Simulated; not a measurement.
# Simulated STM of Ir(111)-(2x1)-Na surface alloy, part 3 of 3

Aim: Tersoff-Hamann images and vacuum spectra of Ir(111)-(2x1)-Na surface alloy.

Plane-wave DFT, PBE, built-in PAW (the session's first sound run).

So far, work function, upper face (eV): step 2 (relaxing the slab) 3.21; step 3 (band densities for the images) 3.24.

## (4) The same run with other settings

Level of this step: plane-wave DFT, PBE, built-in PAW; Tersoff-Hamann images.

A run with a changed input: it repeats the earlier run that gave the images with kpoints.mp_grid.grid from [12, 24, 1] to [3, 6, 1]; its output block differs too.

input.yaml reads:

```yaml
crystal:
  lattice:
    - [5.4305800795, 0.0, 0.0]
    - [1.3576450199, 2.3515101531, 0.0]
    - [0.0, 0.0, 24.3510751011]
  atoms:
    - { symbol: Ir, position: [0.0, 0.0, 0.3490605636] }
    - { symbol: Ir, position: [0.5, 0.0, 0.3490605636] }
    - { symbol: Ir, position: [0.16666667, 0.33333333, 0.4401047999] }
    - { symbol: Ir, position: [0.66666667, 0.33333333, 0.4401047999] }
    - { symbol: Ir, position: [0.3305644447, 0.6694355553, 0.5307406958] }
    - { symbol: Ir, position: [0.8278711179, 0.6721288821, 0.5318178446] }
    - { symbol: Ir, position: [0.0226146991, -0.0226146991, 0.6184943244] }
    - { symbol: Na, position: [0.5189059517, -0.0189059517, 0.662938516] }
kpoints:
  mp_grid: { grid: [3, 6, 1] }
hamiltonian:
  xc: pbe
scf:
  occupations: { method: fermi_dirac, width: 0.05 }
  convergence: { dr2_threshold: 1.0e-09 }
  n_extra_bands: 18
efield:
  axis: 3
  dipole_correction: true
  ramp_position: 0.97
  ramp_width: 0.06
output:
  band_densities: [{ e_range: [-1.0, 0] }, { e_range: [0, 1.0] }]
  write_potential: true
  write_density: true
  volumetric_format: npy
```

Run with:

```
$ dft run input.yaml --threads 4 --pin off --max-ram 6144MiB --backend cpu --events-out ev --progress --plain --runs-dir out
```

Numbers of over 12 decimals in the logs are rounded to 6 here.

The log of the run:

```text
[...]
Crystal: 8 atoms, lattice volume = 310.965 Å³
Basis set: ecut = 420 eV, 6111 PW (Γ)
Bands: 82, of which v1, the nominal top of the filled ones, is band 64 counted from 1 (63 counted from 0)
Symmetry: 2 space group operations
[...]
k-points: 8 of 18 (time reversal used)
[...]
SCF iter   1: F=—  HF=-85029.731629 eV  |F-HF|=—  |Δ(HF+E_count)|=         —  Δρ=8.90e-3  dr2=1.01e0  ethr=1.77e-3  p=0.168 e·Å  D=9.79e-2 V/Å  ΔV_dip=-2.38 eV  dr2_dipole=7.11e-2  V_vac-E_F(+/−)=2.97/5.35 eV  ⟨swp⟩=7.9  Hψ=2783  notcnv=0  defer=25
[...]
SCF iter  13: F=-85029.705080 eV  HF=-85029.705080 eV  |F-HF|=0.00e0  |Δ(HF+E_count)|=  3.35e-10  Δρ=1.55e-7  dr2=1.53e-10  ethr=1.00e-12  p=0.157 e·Å  D=9.12e-2 V/Å  ΔV_dip=-2.22 eV  dr2_dipole=3.28e-14  V_vac-E_F(+/−)=3.26/5.48 eV  ⟨swp⟩=13.8  Hψ=1894  notcnv=0
SCF 1 converged in 13 iterations: F = -85029.705080 eV  dr2 = 1.53e-10
[...]
SCF converged after 13 iterations
Free energy (F): -85029.705080 eV
[...]
Internal energy: -85029.609058 eV  (E = F + TS)
E sigma→0 (E₀):  -85029.657069 eV
Entropy (-TS):   -0.096022 eV (-12.003 meV/atom)
Fermi energy:    5.689623 eV
Dipole field:    D = 0.091157 V/Å  (p = 0.156653 e·Å, saw-weighted, corrected)
Work function:   Φ+ = 3.2576 eV   Φ− = 5.4774 eV
[...]
--- Band table (eV; the first three rows and the last of 8) ---
  k-point 0: bands = [... 60 lower, 5.1014, 5.4081, 5.6427, 5.8583, 5.9444, 6.0971, 6.4183, 6.4577, ... 14 higher]
  k-point 1: bands = [... 60 lower, 4.6103, 4.7181, 5.0821, 5.1734, 5.4579, 5.6239, 5.8590, 6.2685, ... 14 higher]
  k-point 2: bands = [... 60 lower, 5.2328, 5.4083, 5.5654, 5.7024, 5.7476, 5.9831, 6.2943, 6.6360, ... 14 higher]
  k-point 7: bands = [... 60 lower, 4.7115, 4.8683, 5.1978, 5.4446, 5.6565, 5.6790, 5.8492, 5.9883, ... 14 higher]
--- Band densities, each state counted as filled ---
  window                                       electrons  max residual (eV)  cut levels
  e_range: [-1, 0]                             10.222222             2.7e-6           0
  e_range: [0, 1]                               8.666667             4.1e-4           0
```

Run time: 8.1 s. Hardware: 4 threads of Arm Neoverse V2, shared host; peak memory 0.85 GiB; 30 s of CPU time.

| quantity | this run | earlier run | difference |
| --- | --- | --- | --- |
| work function, upper face (eV) | 3.258 | 3.243 | 0.015 |
| work function, lower face (eV) | 5.477 | 5.486 | -0.0084 |
| dipole along the normal (e·Å) | 0.1567 | 0.1583 | -0.0017 |
| decay constant at -1 V (Å⁻¹) | 0.9842 | 0.9642 | 0.020 |
| corrugation at -1 V, setpoint from 3 Å (Å) | 0.06994 | 0.06396 | 0.0060 |
| decay constant at +1 V (Å⁻¹) | 0.8612 | 0.8759 | -0.015 |
| corrugation at +1 V, setpoint from 3 Å (Å) | 0.2320 | 0.2018 | 0.030 |

What moves beyond 0.01 in its unit (for the dipole 0.5 % and 5e-5 e·Å, for corrugations under 0.1 Å a tenth of their size): corrugation at +1 V, setpoint from 3 Å (+0.0302 Å), dipole along the normal (-0.00165 e·Å), decay constant at -1 V (+0.02 Å⁻¹), work function, upper face (+0.015 eV) and decay constant at +1 V (-0.0147 Å⁻¹).

The change shows in the results, which are not taken further.

## (5) Varying the input: scf.convergence.dr2_threshold = 1e-06

Another changed input: it repeats the earlier run that gave the images with scf.convergence.dr2_threshold from 1e-09 to 1e-06; its output block differs too.

input.yaml: that of step 4 with these lines changed.

```diff
@@ -15,3 +15,3 @@
 kpoints:
-  mp_grid: { grid: [3, 6, 1] }
+  mp_grid: { grid: [12, 24, 1] }
 hamiltonian:
@@ -20,3 +20,3 @@
   occupations: { method: fermi_dirac, width: 0.05 }
-  convergence: { dr2_threshold: 1.0e-09 }
+  convergence: { dr2_threshold: 1.0e-06 }
   n_extra_bands: 18
```

The log of the run:

```text
[...]
Crystal: 8 atoms, lattice volume = 310.965 Å³
Basis set: ecut = 420 eV, 6111 PW (Γ)
Bands: 82, of which v1, the nominal top of the filled ones, is band 64 counted from 1 (63 counted from 0)
Symmetry: 2 space group operations
[...]
k-points: 85 of 288 (time reversal used)
[...]
SCF iter   1: F=—  HF=-85029.958461 eV  |F-HF|=—  |Δ(HF+E_count)|=         —  Δρ=6.37e-3  dr2=3.05e-1  ethr=1.77e-3  p=0.168 e·Å  D=9.79e-2 V/Å  ΔV_dip=-2.38 eV  dr2_dipole=1.70e-2  V_vac-E_F(+/−)=2.91/5.29 eV  ⟨swp⟩=7.8  Hψ=30226  notcnv=0  defer=251
[...]
SCF iter   7: F=-85029.947822 eV  HF=-85029.947822 eV  |F-HF|=4.34e-7  |Δ(HF+E_count)|=   2.58e-6  Δρ=9.81e-6  dr2=8.05e-7  ethr=7.81e-10  p=0.158 e·Å  D=9.22e-2 V/Å  ΔV_dip=-2.24 eV  dr2_dipole=3.57e-7  V_vac-E_F(+/−)=3.24/5.49 eV  ⟨swp⟩=13.1  Hψ=29235  notcnv=0
SCF 1 converged in 7 iterations: F = -85029.947822 eV  dr2 = 8.05e-7
[...]
SCF converged after 7 iterations
Free energy (F): -85029.947822 eV
[...]
Internal energy: -85029.877557 eV  (E = F + TS)
E sigma→0 (E₀):  -85029.912690 eV
Entropy (-TS):   -0.070265 eV (-8.783 meV/atom)
Fermi energy:    5.715140 eV
Dipole field:    D = 0.091536 V/Å  (p = 0.157305 e·Å, saw-weighted, corrected)
Work function:   Φ+ = 3.2494 eV   Φ− = 5.4784 eV
[...]
--- Band table (eV; the first three rows and the last of 85) ---
  k-point 0: bands = [... 60 lower, 5.0855, 5.3881, 5.6275, 5.8451, 5.9284, 6.0717, 6.3910, 6.4185, ... 14 higher]
  k-point 1: bands = [... 60 lower, 5.0944, 5.4075, 5.5096, 5.6589, 5.8928, 6.1616, 6.2428, 6.3900, ... 14 higher]
  k-point 2: bands = [... 60 lower, 5.0241, 5.0904, 5.4150, 5.5303, 5.6411, 6.0082, 6.2332, 6.2722, ... 14 higher]
  k-point 84: bands = [... 60 lower, 5.0936, 5.1025, 6.0016, 6.1303, 6.4850, 6.7538, 7.0525, 8.2560, ... 14 higher]
--- Band densities, each state counted as filled ---
  window                                       electrons  max residual (eV)  cut levels
  e_range: [-1, 0]                              9.187500             1.4e-4           0
  e_range: [0, 1]                               9.430556             5.0e-4           0
```

Elapsed: 74 s, on 4 threads; peak memory 2.3 GiB.

This step gave:

```
work function, upper face      : 3.249 eV
work function, lower face      : 5.478 eV
dipole along the normal        : 0.1573 e·Å
decay constant at -1 V         : 0.9640 Å⁻¹
decay constant at +1 V         : 0.8757 Å⁻¹
step between the vacuum levels : -2.229 eV
```

Tip height over the top atom over a1 and a2. Constant current at the density 4.478e-04 e/Å^3, sample bias -1 V.

Values in Å, 12 rows by 16 columns, each cell a mean:
```
3.029 3.029 3.026 3.020 3.008 2.996 2.984 2.974 2.967 2.967 2.973 2.982 2.995 3.006 3.016 3.024
3.027 3.028 3.026 3.021 3.010 2.999 2.987 2.976 2.968 2.968 2.973 2.981 2.994 3.004 3.014 3.022
3.025 3.026 3.025 3.021 3.011 3.001 2.989 2.978 2.971 2.969 2.974 2.982 2.993 3.003 3.012 3.019
3.022 3.023 3.023 3.019 3.011 3.002 2.991 2.981 2.973 2.972 2.975 2.982 2.993 3.002 3.010 3.017
3.019 3.021 3.020 3.017 3.009 3.001 2.991 2.982 2.975 2.974 2.977 2.984 2.994 3.003 3.010 3.015
3.018 3.019 3.017 3.014 3.007 2.999 2.990 2.982 2.976 2.975 2.979 2.986 2.996 3.004 3.011 3.015
3.018 3.018 3.016 3.011 3.004 2.996 2.988 2.981 2.975 2.976 2.980 2.988 2.998 3.006 3.013 3.017
3.020 3.019 3.015 3.010 3.002 2.993 2.985 2.978 2.974 2.975 2.981 2.989 3.000 3.008 3.015 3.019
3.023 3.020 3.016 3.010 3.000 2.991 2.983 2.976 2.972 2.974 2.980 2.988 3.001 3.010 3.017 3.022
3.026 3.024 3.019 3.012 3.001 2.990 2.981 2.974 2.970 2.972 2.978 2.988 3.000 3.011 3.019 3.024
3.028 3.026 3.021 3.014 3.002 2.991 2.980 2.972 2.968 2.970 2.976 2.986 2.999 3.010 3.019 3.025
3.029 3.028 3.024 3.017 3.005 2.993 2.981 2.972 2.966 2.968 2.974 2.984 2.997 3.009 3.018 3.025
```
Columns: a1 from 0 to 0.95; rows upwards: a2 from 0 to 0.95.

Tip height over the top atom over a1 and a2. Constant current at the density 4.145e-04 e/Å^3, sample bias +1 V.

Ten even steps from '_' (2.89 Å) to '@' (3.09 Å):
```
--::::::::::--==++**##%%%%%%%%%%##**++==
--::::::::----==++**##%%%%%%%%####**++==
--::::::::--====++**##%%%%%%%%##**++====
::::::::::--==++**####%%%%%%%%##**++==--
::::..::::--==++**##%%%%%%%%%%##**++==--
::......::--==++**##%%%%@@%%%%##**++==--
........::--==++**##%%@@@@@@%%##**++--::
..____..::--==++**##%%@@@@@@%%##**++--::
..______..::==++**##%%@@@@@@@@%%**++--::
..______..::--++**##%%@@@@@@@@%%##++==::
..______..::--==**##%%@@@@@@@@%%##++==::
..________..--==**##%%@@@@@@@@%%##**==--
..________..::==++##%%@@@@@@@@@@##**==--
::________..::==++##%%@@@@@@@@@@%%**++--
::..______..::--++**%%@@@@@@@@@@%%##++==
::..______..::--++**##%%@@@@@@@@%%##++==
--::..__....::--++**##%%@@@@@@@@%%##++==
--::........::--++**##%%@@@@@@%%%%##++==
--::......::::--++**##%%%%@@@@%%####++==
--::::..::::--==++**##%%%%%%%%%%##**++==
```
Columns: a1 from 0 to 0.95; rows upwards: a2 from 0 to 0.95.

| quantity | this run | earlier run | difference |
| --- | --- | --- | --- |
| work function, upper face (eV) | 3.249 | 3.243 | 0.0068 |
| work function, lower face (eV) | 5.478 | 5.486 | -0.0074 |
| dipole along the normal (e·Å) | 0.1573 | 0.1583 | -1.0e-3 |
| decay constant at -1 V (Å⁻¹) | 0.9640 | 0.9642 | -1.9e-4 |
| corrugation at -1 V, setpoint from 3 Å (Å) | 0.06379 | 0.06396 | -1.7e-4 |
| decay constant at +1 V (Å⁻¹) | 0.8757 | 0.8759 | -2.3e-4 |
| corrugation at +1 V, setpoint from 3 Å (Å) | 0.2021 | 0.2018 | 2.6e-4 |

What moves beyond 0.01 in its unit (for the dipole 0.5 % and 5e-5 e·Å, for corrugations under 0.1 Å a tenth of their size): dipole along the normal (-0.001 e·Å).

## (6) Summary of results

```yaml
work_function: 3.24 eV
filled_states_sample_bias_minus_0p3_v_setpoint_the_mean_density_at_3_a: corrugation 0.072 Å, highest over Ir
filled_states_sample_bias_minus_0p3_v_setpoint_the_mean_density_at_4p5_a: corrugation 0.039 Å, highest over Ir
filled_states_sample_bias_minus_1_v_setpoint_the_mean_density_at_3_a: corrugation 0.064 Å, highest over Ir
filled_states_sample_bias_minus_1_v_setpoint_the_mean_density_at_4p5_a: corrugation 0.030 Å, highest over Ir
filled_states_sample_bias_minus_2_v_setpoint_the_mean_density_at_3_a: corrugation 0.031 Å, highest over Ir
filled_states_sample_bias_minus_2_v_setpoint_the_mean_density_at_4p5_a: corrugation 0.016 Å, highest over Ir
empty_states_sample_bias_plus_0p3_v_setpoint_the_mean_density_at_3_a: corrugation 0.074 Å, highest 1.4 Å off the nearest upper atom (Na)
empty_states_sample_bias_plus_0p3_v_setpoint_the_mean_density_at_4p5_a: corrugation 0.031 Å, highest 1.3 Å off the nearest upper atom (Na)
empty_states_sample_bias_plus_1_v_setpoint_the_mean_density_at_3_a: corrugation 0.20 Å, highest 1.5 Å off the nearest upper atom (Na)
empty_states_sample_bias_plus_1_v_setpoint_the_mean_density_at_4p5_a: corrugation 0.098 Å, highest 1.4 Å off the nearest upper atom (Na)
empty_states_sample_bias_plus_2_v_setpoint_the_mean_density_at_3_a: corrugation 0.34 Å, highest 1.4 Å off the nearest upper atom (Na)
empty_states_sample_bias_plus_2_v_setpoint_the_mean_density_at_4p5_a: corrugation 0.16 Å, highest 1.3 Å off the nearest upper atom (Na)
```

In words: The bright spots lie over Ir in the filled states and over a site between the upper atoms in the empty states, with corrugations from 0.016 to 0.34 Å. Between 3 and 5 Å the density falls as exp(−2κz) with κ from 0.69 to 0.99 Å⁻¹, so the current drops by a factor of 4.0 to 7.2 per ångström. The Tersoff-Hamann model takes an s-wave tip and leaves out forces between tip and sample. The in-plane cell was held at the value typed in, not relaxed. Spin-orbit coupling is left out, which matters for the bands of elements this heavy.

[Logs are printed without paths, hosts, clocks, repeated set-up lines and the standing remarks that a program may print on its own settings, such as how far it seeks lower states.]

[Hosts, paths, dates, database ids (printed as entryN), source tags and the programs' standing remarks are cut or masked in the printed files.]
